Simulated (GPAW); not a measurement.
GaAs (honeycomb monolayer), treated twice.

The cell holds 2 atoms: 1 Ga and 1 As. Its edges and angles: a = 3.972 Å, b = 3.972 Å, c = 11.400 Å, α = 90.0°, β = 90.0°, γ = 120.0°. Vacuum lies along c.

```
Ga As
1.0
     3.97224    0.00000    0.00000
    -1.98612    3.44006    0.00000
     0.00000    0.00000   11.40000
Ga As
1 1
Cartesian
  0.0000 2.2934 5.4153
  1.9861 1.1467 5.9847
```

The structure was relaxed with LDA. The runs that relaxed it are not among those shown.

The first (GPAW, one-shot HSE06 on LDA, PAW, 9×9×1 mesh, static) moved the gap on the mesh from 1.27 eV to 2.14 eV.

**Question.** What gap does the second give (GPAW, G0W0 on LDA, extrapolated in the cutoff, PAW, 9×9×1 mesh, screening to 100 eV, full frequency, Hilbert transform)?

2.92 eV, that is +0.78 eV from the first. The hybrid holds a fixed share of exchange, while G0W0 computes the screening of this system.

These stock PAW sets were not made for GW; the filled d or f shell of As and Ga lies in the frozen core, which bears on start and correction.

In the G0W0, extrapolated in the cutoff run levels were corrected at 2 k points alone, so a gap called «on the mesh» is the least over those, and an edge elsewhere would be missed.

Wall times in the study that this comes from, which may hold more runs than are used here (GPAW, GaAs, 2 atoms, k-mesh 9×9×1, cutoff 450 eV), all on 4 MPI ranks of Arm Neoverse V1, shared host:

| run | level | bands | screening cutoff | frequencies | wall time |
| --- | --- | --- | --- | --- | --- |
| SCF | LDA | – | – | – | 4.3 s |
| states at fixed density | LDA | 363 | – | – | 1.8 min |
| hybrid levels | HSE06 on LDA | – | – | – | 3.4 s |
| G0W0 | LDA | – | 100 eV | full frequency | 12 min |

Each time is that of one step. Some steps read the files of earlier runs, which need not all be listed here.

[Paths, hosts, dates, memory and timing lines, banners, echoed tables and standing remarks are left out of the program output.]

[Logs are printed without paths, hosts, clocks, repeated set-up lines and the standing remarks that a program may print on its own settings, such as how far it seeks lower states.]

[Runs of the session that timed out or met a known fault of the program may be left out.]

[Hosts, paths, dates, database ids (printed as entryN), source tags and the programs' standing remarks are cut or masked in the printed files.]
